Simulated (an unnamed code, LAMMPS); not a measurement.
# A ladder of settings on glassy 73SiO2-23BaO-4TiO2 (mol %) (72 atoms), part 2 of 2

Aim: see how far forces, energy, pressure and gap of glassy 73SiO2-23BaO-4TiO2 (mol %) (72 atoms) move when the settings change, and what each change costs. A setting counts as converged where the r.m.s. difference of forces stays under 1 % of the r.m.s. force.

unnamed code; Kohn-Sham DFT, PBE, PAW (set soft_2), plane waves.

The cell: 19 Si, 6 Ba, 1 Ti and 46 O. The quench rate of 8 K/ps is orders of magnitude faster than experiment. The network of bonds at the start is that of the classical potential that made the cell. Only the Γ point is sampled, in a cell whose shortest periodic width is 10 Å. Spin–orbit coupling is left out.

So far. Step 8 (A run with a doubtful setting): The fault in the input: a value that the key doesn't take (magnetization.spin_polarized = "yes please"). The fix is to take out magnetization.spin_polarized. Step 9 (Another setting: scf.convergence.dr2_threshold = 1e-08): Forces differ from the reference by 0.02 meV/Å r.m.s., 0.0015 % of their size, well within a tolerance of 1 %.

**11. The reference in detail**

With the settings judged, the reference run is read for its physics.

Length of the force by element:

```csv
element,coordination,atoms,mean length of the force (eV/Å),spread,least,most
Ba,all,6,0.670,0.320,0.308,1.31
O,all,46,1.92,0.964,0.502,4.86
Si,all,19,2.48,1.45,0.577,5.30
Ti,all,1,1.60,0,1.60,1.60
```

Löwdin charges by element (they lack the spilled electrons, 0.079 e an atom on average):

```
element  coordination  atoms  mean charge (e)  spread  least    most
     Ba           all      6             1.84  0.0096   1.83    1.86
      O           all     46           -0.858  0.0971  -1.06  -0.723
     Si           all     19             1.73  0.0453   1.61    1.80
     Ti           all      1             1.28       0   1.28    1.28
```

Density of states as counts of states in windows of 1 eV (from the Fermi level), total and the larger projections:

```
from (eV)  to (eV)  total   O p  Si p  Ba p
      -14      -13   15.6   0.5   0.1  14.8
      -13      -12   22.4   2.1   0.2  19.2
      -12      -11    9.3   6.2   0.5   0.2
      -11      -10    9.5   6.6   0.8   0.1
      -10       -9   13.1   9.5   1.8   0.1
       -9       -8   21.4  16.4   4.1   0.1
       -8       -7   10.8   8.2   1.8   0.0
       -7       -6   27.4  22.4   2.5   0.1
       -6       -5   51.2  44.7   2.8   0.2
       -5       -4   48.6  44.2   1.4   0.2
       -4       -3   47.6  44.3   1.0   0.2
       -3       -2   32.8  30.9   0.5   0.2
       -2       -1    2.3   2.2   0.0   0.0
       -1        1    0.0   0.0   0.0   0.0
        1        2    1.7   0.0   0.1   0.0
        2        3    5.5   0.4   0.6   0.0
        3        4   26.5   1.5   2.6   0.0
        4        5   31.3   2.0   4.3   0.0
```

Between -26 and -14 eV lie 92 more states.

The stored curve holds about 404 of the 424 electrons; the rest, give or take the few that broadening carries across the Fermi level, lie in deeper levels below its range.

The levels nearest the highest filled one (over half full), pooled over k-points and spins:

| level less the highest filled one (eV) | occupation |
| --- | --- |
| -0.531 | 2 |
| -0.422 | 2 |
| -0.401 | 2 |
| -0.350 | 2 |
| -0.218 | 2 |
| 0 | 2 |
| 3.77 | 0 |
| 4.62 | 0 |
| 4.76 | 0 |
| 4.85 | 0 |
| 4.90 | 0 |
| 5.05 | 0 |

Valence density in the bc plane at fractional x = 0.401, with atoms of Si and Ba and O within 0.2 Å of it. It is the smooth field of the valence electrons, not physical close to the nuclei.

Values in e/Å³, 13 rows by 16 columns, each cell a mean:
```
3.5 0.9 0.1 0.0 0.0 0.0 0.0 0.0 0.0 0.0 0.0 0.0 0.0 0.0 0.1 1.3
0.4 0.3 0.1 0.0 0.0 0.0 0.0 0.0 0.0 0.0 0.0 0.0 0.1 0.5 0.6 0.4
0.3 0.6 0.3 0.2 0.5 0.6 0.2 0.1 0.3 1.1 0.5 0.1 0.4 3.1 2.7 0.5
0.2 0.3 0.2 0.6 1.1 1.0 0.8 0.2 1.4 5.6 2.0 0.1 0.2 0.8 0.7 0.2
0.1 0.1 0.1 0.5 1.1 1.1 0.7 0.1 0.4 1.2 0.6 0.2 0.1 0.1 0.1 0.1
0.7 0.2 0.0 0.1 0.2 0.2 0.1 0.1 0.1 0.2 0.7 1.6 0.7 0.1 0.3 0.8
1.3 0.4 0.0 0.0 0.0 0.0 0.0 0.1 0.1 0.1 1.1 5.1 2.2 0.2 0.8 1.3
0.7 0.2 0.0 0.0 0.0 0.0 0.1 0.0 0.0 0.0 0.2 0.6 0.3 0.1 0.3 0.8
0.3 0.1 0.0 0.0 0.0 0.2 0.5 0.2 0.0 0.0 0.0 0.0 0.0 0.0 0.1 0.4
3.4 0.4 0.1 0.1 0.1 0.5 1.0 0.4 0.0 0.0 0.1 0.1 0.0 0.1 0.5 3.9
2.0 0.4 0.5 1.6 0.9 0.3 0.3 0.2 0.1 0.5 2.2 1.2 0.1 0.0 0.3 2.1
0.4 0.3 0.5 1.2 0.7 0.3 0.3 0.3 0.2 0.8 4.2 2.2 0.2 0.0 0.1 0.2
3.5 1.0 0.1 0.1 0.1 0.2 0.2 0.1 0.1 0.1 0.4 0.2 0.0 0.0 0.1 1.2
```
Columns run along b (10.3 Å), rows up along c (10.3 Å). Atoms in or near the plane, at fractional coordinates: Si at (0.00, 0.84), Si at (0.36, 0.15), Ba at (0.31, 0.70), O at (0.72, 0.50), O at (0.66, 0.13), O at (0.59, 0.72), O at (0.99, 0.24).

Electrostatic potential energy in the bc plane at fractional x = 0.401, with atoms of Si and Ba and O within 0.2 Å of it. With pseudopotentials it is smooth inside the atoms' cores, unlike the true potential.

Ten even steps from '0' (-39 eV) to '9' (11 eV), each cell a mean:
```
01699999999999999999999999983
45899999999999999999999999986
13799999999999999999999999851
00589998888899999999999975620
01689987656789998889999721330
46899864212578973148999832575
88999851000368950017999999998
99999741000368973148999999999
89999863112578987667899999988
77889886556789987546799999876
35789998888899987666447998643
13689999999999998884003887411
13689999999999999996215987411
35789999999999999999889988632
78899999999999999999999998876
99999999999999999999999999998
79999999998789999999999999986
15999999988789999999999999940
04899999864468999999999999940
45678656610027999953699999985
63368635500016999710289999998
75578888731157999831489999998
55789999876789999988999999998
01699999999999999999999999994
```
Columns run along b (10.3 Å; values clipped at the 3rd and 97th percentile), rows up along c (10.3 Å). Atoms in or near the plane, at fractional coordinates: Si at (0.00, 0.84), Si at (0.36, 0.15), Ba at (0.31, 0.70), O at (0.72, 0.50), O at (0.66, 0.13), O at (0.59, 0.72), O at (0.99, 0.24).

Mean Löwdin charges: Ba +1.84, O -0.86, Si +1.73, Ti +1.28 e (they miss 1.3 % of the electrons, so they add up to more than the cell's charge).

**12. Local order**

These statistics describe the geometry on which the runs were made.

Density 3.25 g/cm³, 15.19 Å³ an atom.

Pair distribution functions g(r), in bins of 0.2 Å:

```
r (Å)  total   O-O   O-Si  O-Ba  O-Ti  Si-Si  Si-Ba
 1.40   0.08  0.00   0.23  0.00  0.00   0.00   0.00
 1.60   4.67  0.00  13.65  0.00  3.37   0.00   0.00
 1.80   0.38  0.00   0.66  0.00  8.89   0.00   0.00
 2.00   0.00  0.00   0.00  0.00  0.00   0.00   0.00
 2.20   0.00  0.00   0.00  0.00  0.00   0.00   0.00
 2.40   0.25  0.54   0.00  0.26  0.00   0.00   0.00
 2.60   2.29  5.13   0.07  1.61  0.00   0.00   0.00
 2.80   0.98  1.60   0.00  2.84  1.15   0.00   0.00
 3.00   0.54  0.27   0.11  1.43  0.00   3.44   0.00
 3.20   0.69  0.49   0.34  0.62  0.00   4.25   0.00
 3.40   0.74  0.47   0.76  1.75  0.85   0.00   0.64
 3.60   0.83  0.70   0.85  1.09  0.00   0.00   2.96
 3.80   1.14  0.90   1.58  0.43  1.36   0.16   3.18
 4.00   1.37  1.06   2.12  0.39  2.95   0.14   2.38
 4.20   1.14  0.84   1.64  0.70  2.19   0.54   1.52
 4.40   1.10  0.77   1.40  1.48  1.96   0.62   0.96
 4.60   0.86  0.74   0.85  0.97  1.82   1.14   1.08
 4.80   1.18  1.41   0.72  1.24  0.81   2.62   0.50
 5.00   1.18  1.57   0.68  1.19  0.74   1.34   0.90
```

Bonds by pair of elements; cutoffs follow the first minimum of g(r), held within bounds set by covalent radii, and pairs that aren't listed don't count as bonded:

| pair A-B | cutoff (Å) | bonds | mean length (Å) | spread (Å) | shortest (Å) | B about A | A about B |
| --- | --- | --- | --- | --- | --- | --- | --- |
| O-Si | 2.12 | 76 | 1.61 | 0.048 | 1.49 | 1.65 | 4 |
| O-Ba | 3.29 | 33 | 2.82 | 0.183 | 2.46 | 0.717 | 5.5 |
| O-Ti | 2.64 | 4 | 1.76 | 0.067 | 1.67 | 0.087 | 4 |

The cutoff for O-Ba falls short of the minimum of g(r), so counts run low and odd coordinations can be artefacts.

How many atoms have how many bonded neighbours:

```
element  mean   2   3   4  5  6
     Ba   5.5   0   0   0  3  3
      O  2.46  29  13   4  0  0
     Si     4   0   0  19  0  0
     Ti     4   0   0   1  0  0
```

Oxygen atoms by the number of network formers (Si, P, Ge, B, Al, As, Ga) bound to them:

| network formers bound to O | O atoms | per cent |
| --- | --- | --- |
| 0 | 1 | 2.2 |
| 1 | 14 | 30.4 |
| 2 | 31 | 67.4 |

Network units: each former by its oxygen neighbours and how many of them bridge to another former:

```
former  O neighbours  bridging O  atoms
    Si             4           2      1
    Si             4           3     12
    Si             4           4      6
```

Rings of the network by King's shortest-path rule, up to 12 atoms, one path for each pair of neighbours; H, halogens, alkali and alkaline-earth atoms are left out, and the last column divides by all other atoms, bonded or not:

```csv
ring size (atoms),rings,per network atom
8,1,0.015
10,5,0.076
12,8,0.121
```

Counting bonds to Si alone, not to Ti, 67 % of the oxygens join two of these atoms and 30 % one; 2 % join none. The commonest Si unit has 4 oxygens, 3 of them shared with other formers (12 of 19 atoms). Rings of 12 atoms are the most common (57 % of those counted); sizes run from 8 to 12, where the search stops.

The surroundings of Si6, which bears the longest force, nearest first, numbered as they follow in the input and with coordinates relative to it.

```csv
atom,x,y,z,distance (Å),bonds,Löwdin charge (e),Fx,Fy,Fz (eV/Å)
Si6,0.00,0.00,0.00,0.00,4,1.67,-2.65,-4.49,0.98
O65,1.47,0.14,-0.46,1.55,2,-0.82,3.89,0.96,-1.31
O56,-0.13,0.23,1.54,1.57,4,-1.04,-0.33,1.35,1.69
O51,-1.28,0.72,-0.66,1.61,2,-0.80,0.78,0.58,-1.00
O40,-0.26,-1.69,-0.24,1.72,2,-0.80,0.33,2.15,-1.15
Si4,-0.36,-2.88,0.77,3.00,4,1.74,-0.71,-1.13,0.97
Si13,-2.87,0.72,-0.97,3.11,4,1.80,-1.19,-1.59,1.94
Si2,3.09,-0.47,-0.85,3.24,4,1.69,-4.14,-1.64,1.38
Ba21,0.52,3.27,0.79,3.40,6,1.85,0.41,0.53,0.29
O41,0.84,-2.85,1.90,3.53,2,-0.82,0.73,0.50,-1.34
Ba23,1.86,0.39,2.99,3.54,5,1.84,1.27,0.30,0.09
O53,2.54,-1.91,-1.59,3.55,3,-0.83,0.89,-0.51,0.99
```

The column of bonds counts only the pairs O-Si within 2.12 Å, O-Ba within 3.29 Å, O-Ti within 2.64 Å; other neighbours, such as metal atoms beside each other in a compound, aren't counted, and periodic images can show an atom twice.

**13. What came out**

| Property | Result |
| --- | --- |
| free energy per atom | -1061.9768 eV/atom |
| pressure | 5.463 GPa |
| r.m.s. force component | 1.317 eV/Å |
| gap (highest filled to lowest empty level) | 3.772 eV |
| wall time of the 6 DFT runs | 8.6 min |

No finished run tests a higher cutoff or a denser k-mesh on its own, so convergence there is open. Of the numerical variants, scf.convergence.dr2_threshold = 1e-08 (0.0015 %) and support functions low (0.097 %) stay within 1 % of the reference; cutoff 300 eV (1.7 %) lies over 1 %. The change to functional LDA moves the forces by 172 meV/Å r.m.s. (13 %). At 72 atoms the run with support functions low takes roughly 8.9 times the time of plane waves (whose run also made extra analyses, so the like-for-like ratio is larger), in 14 SCF cycles against 10. Differences between support functions and plane waves include what basis error the plane-wave run still has.

The highest filled and lowest empty levels differ by 3.77 eV (at Γ alone); a semilocal functional tends to put such gaps too low. In a disordered cell it changes from sample to sample, and tail or defect levels can set it.

Caveats: The force components of 1.3 eV/Å r.m.s. come partly from thermal motion and partly from the difference between the classical potential and DFT. The pressure of 5.5 GPa is that of one thermal frame, in which the classical model's bond lengths enter as well as the volume, without the kinetic term. Charged cells carry a uniform neutralising background, with no correction for images.

Wall times in the study that this comes from, which may hold more runs than are used here (Ba6TiSi19O46, 72 atoms), on shared hosts:

| program | run | level | charge | k-mesh | cutoff | hardware | runs | wall time |
| --- | --- | --- | --- | --- | --- | --- | --- | --- |
| unnamed code | SCF and DOS | PBE | 0 | 1×1×1 | 420 eV | 4 threads of Arm Neoverse N1 | 2 | 32 to 36 s each |
| unnamed code | SCF and DOS (altered settings) | PBE | 0 | 1×1×1 | 300 eV | 4 threads of Arm Neoverse N1 | 1 | 24 s |
| unnamed code | SCF and DOS | PBE, low-accuracy support functions | 0 | 1×1×1 | 420 eV | 4 threads of Arm Neoverse N1 | 1 | 5.4 min |
| unnamed code | SCF and DOS | LDA | 0 | 1×1×1 | 420 eV | 4 threads of Arm Neoverse N1 | 1 | 34 s |
| unnamed code | SCF and DOS | PBE, spin-polarised | -1 | 1×1×1 | 420 eV | 4 threads of Arm Neoverse N1 | 1 | 68 s |

[Logs are printed without paths, hosts, clocks, repeated set-up lines and the standing remarks that a program may print on its own settings, such as how far it seeks lower states.]

[Hosts, paths, dates, database ids (printed as entryN), source tags and the programs' standing remarks are cut or masked in the printed files.]
